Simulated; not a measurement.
# NaCl (001) on Al(100): work function and capacitance

Aim: how a film of NaCl (001) changes the work function of Al(100), and how thick it looks to a field.

Main program and level: unnamed code; plane-wave DFT, PBE, built-in PAW.

## 1. Set-up

The cell holds 8 atoms: 8 Al. Cell: a = 3.988 Å, b = 3.988 Å, c = 24.150 Å, α = 90.0°, β = 90.0°, γ = 90.0°. Vacuum lies along c.

## 2. The bare metal

The metal alone, strained to the film's lattice, gives the work function from which the change is counted. The dipole correction removes the false field that a one-sided slab makes across the periodic vacuum, so each face gets a flat vacuum level of its own.

File input.yaml:

```yaml
crystal:
  lattice:
    - [3.98808225, 0.0, 0.0]
    - [0.0, 3.98808225, 0.0]
    - [0.0, 0.0, 24.1503384518]
  atoms:
    - { symbol: Al, position: [0.0, 0.5, 0.3726655847] }
    - { symbol: Al, position: [0.5, 0.0, 0.3726655847] }
    - { symbol: Al, position: [0.0, 0.0, 0.4575551949] }
    - { symbol: Al, position: [0.5, 0.5, 0.4575551949] }
    - { symbol: Al, position: [0.0, 0.5, 0.5424448051] }
    - { symbol: Al, position: [0.5, 0.0, 0.5424448051] }
    - { symbol: Al, position: [0.0, 0.0, 0.6273344153] }
    - { symbol: Al, position: [0.5, 0.5, 0.6273344153] }
kpoints:
  mp_grid: { grid: [8, 8, 1] }
hamiltonian:
  xc: pbe
scf:
  occupations: { method: fermi_dirac, width: 0.1 }
  convergence: { dr2_threshold: 1.0e-09 }
efield:
  axis: 3
  dipole_correction: true
  ramp_position: 0.97
  ramp_width: 0.06
relax:
  f_tol: 0.01
  max_steps: 90
  constraints: [{ sites: [0, 1, 2, 3] }]
output:
  write_potential: true
  write_density: true
  volumetric_format: npy
```

Launch:

```sh
> dft run input.yaml --threads 4 --pin off --max-ram 6144MiB --backend cpu --events-out ev --progress --plain --runs-dir out
```

Numbers of over 12 decimals in the logs are rounded to 6 here.

Output:

```text
Engine: dft, aarch64-unknown-linux-gnu
Pseudopotentials: kind: paw
Pseudopotential: Al, paw, valence charge 3, recommended cutoff 420 eV (normal), Al.paw
Functional definition: PBE
  parameter kappa = 0.804
  parameter beta = 0.066725
  exchange = pbe_x(kappa = kappa, mu = beta*pi^2/3)
  correlation = pbe_c(beta = beta)
Crystal: 8 atoms, lattice volume = 384.106 Å³
Basis set: ecut = 420 eV, 7505 PW (Γ), exchange–correlation on 54×54×324 points (8 copies of the dense FFT grid, shifted against one another)
Bands: 20, of which v1, the nominal top of the filled ones, is band 12 counted from 1 (11 counted from 0)
Symmetry: 16 space group operations
k-points: 15 of 64
Non-local potential: Al, projectors of the file, l = 0: 2, l = 1: 2, l = 2: 1
PAW form: soft (Blöchl's): semilocal exchange-correlation on the pseudo side does not see the compensation charge
PAW one-centre angular grid: Al, 110 points (default); XC on 64 Gauss nodes
Initial density: superposition of atomic densities (neutral atoms: chi_scale 0, normalization atom), corrected by the library's trained network
Initial wavefunctions: pseudopotential atomic-orbital guess
Functional: x = pbe(κ = 0.804, μ = 0.219515), c = pbe(β = 0.066725)
SCF iter   1: F=—  HF=-4298.241896 eV  |F-HF|=—  |Δ(HF+E_count)|=         —  Δρ=1.21e-3  dr2=5.19e-2  ethr=1.77e-3  p=0.000 e·Å  D=4.37e-14 V/Å  ΔV_dip=-0.00 eV  dr2_dipole=1.67e-7  V_vac-E_F(+/−)=4.21/4.21 eV  ⟨swp⟩=9.0  Hψ=2161  notcnv=0
efield: sawtooth ramp at fractional position 0.9700 (set: `efield.ramp_position`, or a place that a band, a saddle search or an elastic batch's reference lends), width 0.0600; the density the first Hamiltonian is built on has a dipole p = 0.000 e·Å; the dipole correction subtracts the counter field D = 4.37e-14 V/Å, which shifts the + side's vacuum level by -0.00 eV against the − side's; the planar-averaged density in the ramp window peaks in size at 3.6e-6 e/Å³
preconditioner: auto → LDOS  [metal: Δε(μ)=0.009 eV  Ē_g=6.168 eV  σ=0.100 eV  W_gap=0.02  n_scr=32 (ndim 8)  ℏωp=9.3 eV  f_vac=0.538  D(μ)=3.16/eV (n_scr^D=8)  β→1.0]
SCF iter   2: F=—  HF=-4298.236749 eV  |F-HF|=—  |Δ(HF+E_count)|=   5.15e-3  Δρ=3.74e-4  dr2=7.84e-4  ethr=2.16e-4  p=-0.000 e·Å  D=-1.59e-5 V/Å  ΔV_dip=0.00 eV  dr2_dipole=1.30e-7  V_vac-E_F(+/−)=4.26/4.26 eV  ⟨swp⟩=1.7  Hψ=444  notcnv=0
SCF iter   3: F=—  HF=-4298.237121 eV  |F-HF|=—  |Δ(HF+E_count)|=   3.72e-4  Δρ=7.91e-5  dr2=1.71e-4  ethr=3.27e-6  p=-0.000 e·Å  D=-1.06e-6 V/Å  ΔV_dip=0.00 eV  dr2_dipole=5.85e-9  V_vac-E_F(+/−)=4.28/4.28 eV  ⟨swp⟩=2.4  Hψ=558  notcnv=0
SCF iter   4: F=—  HF=-4298.237115 eV  |F-HF|=—  |Δ(HF+E_count)|=   6.19e-6  Δρ=2.27e-5  dr2=6.55e-6  ethr=7.11e-7  p=-0.000 e·Å  D=-2.04e-6 V/Å  ΔV_dip=0.00 eV  dr2_dipole=7.98e-10  V_vac-E_F(+/−)=4.27/4.27 eV  ⟨swp⟩=2.4  Hψ=390  notcnv=0
SCF iter   5: F=—  HF=-4298.237118 eV  |F-HF|=—  |Δ(HF+E_count)|=   2.90e-6  Δρ=6.01e-6  dr2=1.89e-7  ethr=2.73e-8  p=0.000 e·Å  D=3.22e-9 V/Å  ΔV_dip=-0.00 eV  dr2_dipole=7.96e-10  V_vac-E_F(+/−)=4.27/4.27 eV  ⟨swp⟩=2.3  Hψ=477  notcnv=0
SCF iter   6: F=—  HF=-4298.237168 eV  |F-HF|=—  |Δ(HF+E_count)|=   4.97e-5  Δρ=1.18e-6  dr2=2.36e-8  ethr=7.89e-10  p=-0.000 e·Å  D=-6.09e-7 V/Å  ΔV_dip=0.00 eV  dr2_dipole=2.58e-10  V_vac-E_F(+/−)=4.27/4.27 eV  ⟨swp⟩=2.1  Hψ=507  notcnv=0
SCF iter   7: F=—  HF=-4298.237168 eV  |F-HF|=—  |Δ(HF+E_count)|=   1.57e-8  Δρ=3.51e-7  dr2=2.20e-9  ethr=9.81e-11  p=0.000 e·Å  D=2.04e-7 V/Å  ΔV_dip=-0.00 eV  dr2_dipole=1.67e-12  V_vac-E_F(+/−)=4.27/4.27 eV  ⟨swp⟩=2.6  Hψ=472  notcnv=0
SCF iter   8: F=-4298.237168 eV  HF=-4298.237168 eV  |F-HF|=3.77e-10  |Δ(HF+E_count)|=  8.34e-10  Δρ=1.03e-7  dr2=3.19e-10  ethr=4.17e-12  p=-0.000 e·Å  D=-2.17e-7 V/Å  ΔV_dip=0.00 eV  dr2_dipole=1.73e-11  V_vac-E_F(+/−)=4.27/4.27 eV  ⟨swp⟩=8.3  Hψ=1713  notcnv=0
SCF 1 converged in 8 iterations: F = -4298.237168 eV  dr2 = 3.19e-10
  greatest PAW one-centre occupation: 0.476 electrons in one spin orbital (limit 2), on the Al atom at site 7 (counted from 0), in its partial waves of l = 0
relax step   1: F+E_penalty+E_count = -4298.23716779 eV  Δ(F+E_penalty+E_count) = +0.000e0 eV  max|allowed force component| = 6.999e-2 eV/Å  Δτ_max = 0.0000 Å  (8 SCF iters, accepted)
Initial density: handed on by an earlier stage of this run
Initial wavefunctions: those handed on with the density
iter 1 solved again at ethr=1.84e-5 eV; its pass at ethr=3.10e-3 eV (dr2=4.41e-3 eV) is discarded
SCF iter   1: F=—  HF=-4298.238862 eV  |F-HF|=—  |Δ(HF+E_count)|=         —  Δρ=3.57e-4  dr2=4.33e-3  ethr=1.84e-5  p=-0.000 e·Å  D=-2.17e-7 V/Å  ΔV_dip=0.00 eV  dr2_dipole=4.70e-4  V_vac-E_F(+/−)=4.27/4.27 eV  ⟨swp⟩=2.0  Hψ=1138  notcnv=0
efield: sawtooth ramp at fractional position 0.9700 (set: `efield.ramp_position`, or a place that a band, a saddle search or an elastic batch's reference lends), width 0.0600; the density the first Hamiltonian is built on has a dipole p = -0.000 e·Å; the dipole correction subtracts the counter field D = -2.17e-7 V/Å, which shifts the + side's vacuum level by +0.00 eV against the − side's; the planar-averaged density in the ramp window peaks in size at 2.2e-7 e/Å³
preconditioner: auto → LDOS  [metal: Δε(μ)=0.017 eV  Ē_g=6.136 eV  σ=0.100 eV  W_gap=0.04  n_scr=32 (ndim 8)  ℏωp=9.3 eV  f_vac=0.536  D(μ)=3.31/eV (n_scr^D=8)  β→1.0]
SCF iter   2: F=—  HF=-4298.238385 eV  |F-HF|=—  |Δ(HF+E_count)|=   4.77e-4  Δρ=2.53e-4  dr2=1.65e-3  ethr=1.80e-5  p=-0.000 e·Å  D=-8.19e-5 V/Å  ΔV_dip=0.00 eV  dr2_dipole=1.06e-4  V_vac-E_F(+/−)=4.27/4.27 eV  ⟨swp⟩=2.2  Hψ=412  notcnv=0
SCF iter   3: F=—  HF=-4298.238257 eV  |F-HF|=—  |Δ(HF+E_count)|=   1.28e-4  Δρ=3.98e-5  dr2=1.94e-5  ethr=6.87e-6  p=0.001 e·Å  D=3.23e-4 V/Å  ΔV_dip=-0.01 eV  dr2_dipole=1.71e-7  V_vac-E_F(+/−)=4.26/4.27 eV  ⟨swp⟩=2.5  Hψ=449  notcnv=0
SCF iter   4: F=—  HF=-4298.238274 eV  |F-HF|=—  |Δ(HF+E_count)|=   1.65e-5  Δρ=9.41e-6  dr2=1.04e-6  ethr=8.07e-8  p=0.001 e·Å  D=3.25e-4 V/Å  ΔV_dip=-0.01 eV  dr2_dipole=8.70e-9  V_vac-E_F(+/−)=4.26/4.27 eV  ⟨swp⟩=2.5  Hψ=521  notcnv=0
SCF iter   5: F=—  HF=-4298.238324 eV  |F-HF|=—  |Δ(HF+E_count)|=   5.00e-5  Δρ=2.49e-6  dr2=4.28e-8  ethr=4.33e-9  p=0.001 e·Å  D=3.51e-4 V/Å  ΔV_dip=-0.01 eV  dr2_dipole=1.44e-10  V_vac-E_F(+/−)=4.26/4.27 eV  ⟨swp⟩=2.5  Hψ=484  notcnv=0
SCF iter   6: F=—  HF=-4298.238324 eV  |F-HF|=—  |Δ(HF+E_count)|=   4.49e-8  Δρ=6.73e-7  dr2=2.27e-9  ethr=1.78e-10  p=0.001 e·Å  D=3.58e-4 V/Å  ΔV_dip=-0.01 eV  dr2_dipole=3.28e-11  V_vac-E_F(+/−)=4.26/4.27 eV  ⟨swp⟩=2.3  Hψ=475  notcnv=0
SCF iter   7: F=-4298.238324 eV  HF=-4298.238324 eV  |F-HF|=8.45e-10  |Δ(HF+E_count)|=   1.39e-8  Δρ=1.05e-7  dr2=1.01e-10  ethr=4.17e-12  p=0.001 e·Å  D=3.60e-4 V/Å  ΔV_dip=-0.01 eV  dr2_dipole=9.51e-12  V_vac-E_F(+/−)=4.26/4.27 eV  ⟨swp⟩=8.5  Hψ=1746  notcnv=0
SCF 2 converged in 7 iterations: F = -4298.238324 eV  dr2 = 1.01e-10
relax step   2: F+E_penalty+E_count = -4298.23832358 eV  Δ(F+E_penalty+E_count) = -1.156e-3 eV  max|allowed force component| = 1.615e-2 eV/Å  Δτ_max = 0.0186 Å  (7 SCF iters, accepted)
SCF iter   1: F=—  HF=-4298.238391 eV  |F-HF|=—  |Δ(HF+E_count)|=         —  Δρ=8.50e-5  dr2=1.92e-4  ethr=1.70e-5  p=0.001 e·Å  D=3.60e-4 V/Å  ΔV_dip=-0.01 eV  dr2_dipole=4.41e-6  V_vac-E_F(+/−)=4.26/4.27 eV  ⟨swp⟩=2.5  Hψ=791  notcnv=0
efield: sawtooth ramp at fractional position 0.9700 (set: `efield.ramp_position`, or a place that a band, a saddle search or an elastic batch's reference lends), width 0.0600; the density the first Hamiltonian is built on has a dipole p = 0.001 e·Å; the dipole correction subtracts the counter field D = 3.60e-4 V/Å, which shifts the + side's vacuum level by -0.01 eV against the − side's; the planar-averaged density in the ramp window peaks in size at 2.4e-7 e/Å³
preconditioner: auto → LDOS  [metal: Δε(μ)=0.019 eV  Ē_g=6.141 eV  σ=0.100 eV  W_gap=0.05  n_scr=32 (ndim 8)  ℏωp=9.3 eV  f_vac=0.537  D(μ)=3.30/eV (n_scr^D=8)  β→1.0]
SCF iter   2: F=—  HF=-4298.238361 eV  |F-HF|=—  |Δ(HF+E_count)|=   2.92e-5  Δρ=5.70e-5  dr2=9.47e-5  ethr=8.01e-7  p=0.001 e·Å  D=3.92e-4 V/Å  ΔV_dip=-0.01 eV  dr2_dipole=7.73e-6  V_vac-E_F(+/−)=4.26/4.27 eV  ⟨swp⟩=2.5  Hψ=588  notcnv=0
SCF iter   3: F=—  HF=-4298.238364 eV  |F-HF|=—  |Δ(HF+E_count)|=   3.08e-6  Δρ=9.84e-6  dr2=1.21e-6  ethr=3.95e-7  p=0.001 e·Å  D=2.95e-4 V/Å  ΔV_dip=-0.01 eV  dr2_dipole=7.02e-8  V_vac-E_F(+/−)=4.26/4.27 eV  ⟨swp⟩=2.3  Hψ=409  notcnv=0
SCF iter   4: F=—  HF=-4298.238417 eV  |F-HF|=—  |Δ(HF+E_count)|=   5.22e-5  Δρ=2.31e-6  dr2=7.73e-8  ethr=5.03e-9  p=0.001 e·Å  D=2.86e-4 V/Å  ΔV_dip=-0.01 eV  dr2_dipole=3.33e-10  V_vac-E_F(+/−)=4.26/4.27 eV  ⟨swp⟩=2.0  Hψ=483  notcnv=0
SCF iter   5: F=—  HF=-4298.238417 eV  |F-HF|=—  |Δ(HF+E_count)|=   4.15e-8  Δρ=5.75e-7  dr2=3.24e-9  ethr=3.22e-10  p=0.001 e·Å  D=2.79e-4 V/Å  ΔV_dip=-0.01 eV  dr2_dipole=9.21e-11  V_vac-E_F(+/−)=4.26/4.27 eV  ⟨swp⟩=2.4  Hψ=488  notcnv=0
SCF iter   6: F=-4298.238417 eV  HF=-4298.238417 eV  |F-HF|=1.59e-9  |Δ(HF+E_count)|=   8.68e-9  Δρ=1.79e-7  dr2=1.59e-10  ethr=4.17e-12  p=0.001 e·Å  D=2.77e-4 V/Å  ΔV_dip=-0.01 eV  dr2_dipole=8.26e-12  V_vac-E_F(+/−)=4.26/4.27 eV  ⟨swp⟩=8.3  Hψ=1728  notcnv=0
SCF 3 converged in 6 iterations: F = -4298.238417 eV  dr2 = 1.59e-10
relax step   3: F+E_penalty+E_count = -4298.23841668 eV  Δ(F+E_penalty+E_count) = -9.310e-5 eV  max|allowed force component| = 6.549e-4 eV/Å  Δτ_max = 0.0062 Å  (6 SCF iters, accepted)
NSCF: frozen V_eff on 15 k-points
the band table was solved once a step of the walk had ended and its energy, with any forces and stress, was formed, with the checks that follow a solve (2095 applications of the Hamiltonian). They found nothing against the state; the energy, forces and stress were not computed again (output.eigenvalues in the input reference)
WARN: The output density's exchange-correlation potential varies sharply where the density is thin. Do not read a vacuum level from v_tot or v_xc, or from such a field of the output density. On a cell that repeats whose density bears no net charge and no dipole along the vacuum's axis use v_es (v_loc + v_h of the components); under efield.dipole_correction with no amplitude use v_es + v_field, which holds any externa [...]
SCF converged after 6 iterations
Free energy (F): -4298.238417 eV
Harris-Foulkes:  -4298.238417 eV  (|F-HF|=1.59e-9)
Internal energy: -4298.130217 eV  (E = F + TS)
E sigma→0 (E₀):  -4298.184317 eV
Entropy (-TS):   -0.108200 eV (-13.525 meV/atom)
Fermi energy:    -0.047556 eV
Dipole field:    D = 0.000275 V/Å  (p = 0.000583 e·Å, saw-weighted, corrected)
Work function:   Φ+ = 4.2631 eV   Φ− = 4.2697 eV
Levels:          The Fermi level and band energies are counted from a zero that moves with the ramp; work functions are not
--- Per-component energies (eV) ---
  E_band       = -98.258976
  E_kinetic    = 173.816915
  E_local      = -5662.708166  (includes V_loc(G=0)·N_el)
  E_nonlocal   = 84.202737
  E_hartree    = 2780.270351
  E_xc         = -312.884556
  E_vxc        = -224.892186  (∫ρ·V_xc dr)
  E_paw        = -3738.557868  (= ΣΔE_a)
  E_vpaw       = -29.219086  (= ΣTr[D̂ρ^β])
  E_aug_tail   = -0.000017  (compensation charges beyond the density's cutoff)
  E_efield     = 0.000000  (sawtooth field / dipole correction)
  E_vefield    = -0.000007  (∫n·V_field dr)
  E_ewald      = 2377.730386
  E_smearing   = -0.108200  (= −TS)
  E_closure    = -0.000000  (closes the sum)
  Σ components = -4298.238417   (vs F -4298.238417, Δ=0.00e0)
--- Forces (eV/Å), atoms counted from 1 ---
  atom   1  Al    -0.00000000     0.00000000    -0.04981722
  atom   2  Al    -0.00000000     0.00000000    -0.04981722
  atom   3  Al    -0.00000000     0.00000000     0.04897333
  atom   4  Al    -0.00000000     0.00000000     0.04897333
  atom   5  Al     0.00000000     0.00000000     0.00018997
  atom   6  Al     0.00000000    -0.00000000     0.00018997
  atom   7  Al    -0.00000000    -0.00000000     0.00065488
  atom   8  Al    -0.00000000    -0.00000000     0.00065488
  max |Σ_I F_I| component: 1.91e-6 eV/Å
--- Band table (eV; the first three rows and the last of 15) ---
  k-point 0: bands = [... 8 lower, -1.1091, -0.9505, -0.9327, 0.4551, 0.4726, 0.8246, 0.8246, 1.2217, ... 4 higher]
  k-point 1: bands = [... 8 lower, -0.9766, -0.7749, -0.5556, 0.5024, 0.9057, 0.9567, 1.3546, 1.9759, ... 4 higher]
  k-point 2: bands = [... 8 lower, -1.6378, -0.5789, -0.3868, 0.4984, 0.9851, 1.3532, 1.7378, 2.4252, ... 4 higher]
  k-point 14: bands = [... 8 lower, -2.8155, -2.8155, -2.8076, -2.8076, -0.0670, -0.0670, -0.0610, -0.0610, ... 4 higher]
--- Relaxed structure (3 steps of the walk, 3 accepted, 0 SCFs on fresh bases) ---
  F+E_penalty+E_count = -4298.23841668 eV   max|allowed force component| = 6.549e-4 eV/Å
  atoms:
    - { symbol: Al, position: [0.0, 0.5, 0.3726655847] }
    - { symbol: Al, position: [0.5, 0.0, 0.3726655847] }
    - { symbol: Al, position: [0.0, 0.0, 0.457555] }
    - { symbol: Al, position: [0.5, 0.5, 0.457555] }
    - { symbol: Al, position: [0, 0.5, 0.542113] }
    - { symbol: Al, position: [0.5, 0, 0.542113] }
    - { symbol: Al, position: [0, 0, 0.627849] }
    - { symbol: Al, position: [0.5, 0.5, 0.627849] }
```

Wall time 7.7 s (4 threads of Arm Neoverse V1, shared host); peak memory 0.56 GiB.

Relaxation path:

```csv
step,energy less that of the first step (eV),largest force component (eV/Å)
1,0.0000,0.0700
2,-0.0012,0.0161
3,-0.0012,0.0007
```

The run keeps the 16 symmetry operations that it works with, so distortions that break them were not tested.

The atoms that moved most (Å):

```csv
atom,dx,dy,dz,length
Al7,0.000,0.000,0.012,0.012
Al8,0.000,0.000,0.012,0.012
Al5,0.000,0.000,-0.008,0.008
Al6,0.000,0.000,-0.008,0.008
```

The relaxed structure:

```cif
data_structure
_symmetry_space_group_name_H-M 'P 1'
_symmetry_Int_Tables_number 1
_cell_length_a 3.9881
_cell_length_b 3.9881
_cell_length_c 24.1503
_cell_angle_alpha 90.000
_cell_angle_beta 90.000
_cell_angle_gamma 90.000
_cell_volume 384.11
loop_
_atom_site_label
_atom_site_type_symbol
_atom_site_fract_x
_atom_site_fract_y
_atom_site_fract_z
_atom_site_occupancy
Al1 Al 0.00000 0.50000 0.37267 1
Al2 Al 0.50000 0.00000 0.37267 1
Al3 Al 0.00000 0.00000 0.45756 1
Al4 Al 0.50000 0.50000 0.45756 1
Al5 Al 0.00000 0.50000 0.54211 1
Al6 Al 0.50000 0.00000 0.54211 1
Al7 Al 0.00000 0.00000 0.62785 1
Al8 Al 0.50000 0.50000 0.62785 1
```

This step gave:

| Quantity | Value |
| --- | --- |
| energy at zero smearing | -4298.1843 eV |
| work function, upper face | 4.263 eV |
| dipole along the normal | 5.83e-4 e·Å |

Running mean over 2.05 and then 2.82 Å of the planar mean; the ramp of the sawtooth is left out. The electron's electrostatic potential energy less the Fermi level by z:

```csv
z (Å),electron's electrostatic potential energy less the Fermi level (eV)
3,4.27
4,4.27
5,4.24
6,3.95
7,2.38
8,-0.481
9,-3.20
10,-4.49
11,-4.66
12,-4.67
13,-4.63
14,-4.51
15,-3.48
16,-0.958
17,1.97
18,3.81
19,4.22
20,4.26
21,4.26
```

The relaxation took 3 steps and lowered the energy by 0.0012 eV; the largest force on the free atoms ends at 6.5e-4 eV/Å.

The work function of the upper face is 4.26 eV.

(Part 1 of 5 ends here.)

[Logs are printed without paths, hosts, clocks, repeated set-up lines and the standing remarks that a program may print on its own settings, such as how far it seeks lower states.]

[Hosts, paths, dates, database ids (printed as entryN), source tags and the programs' standing remarks are cut or masked in the printed files.]

[Maps of the electrostatic potential energy from the program leave out the sawtooth potential of an applied field or a dipole correction, so their vacuum need not be flat; planar profiles and work functions include it.]
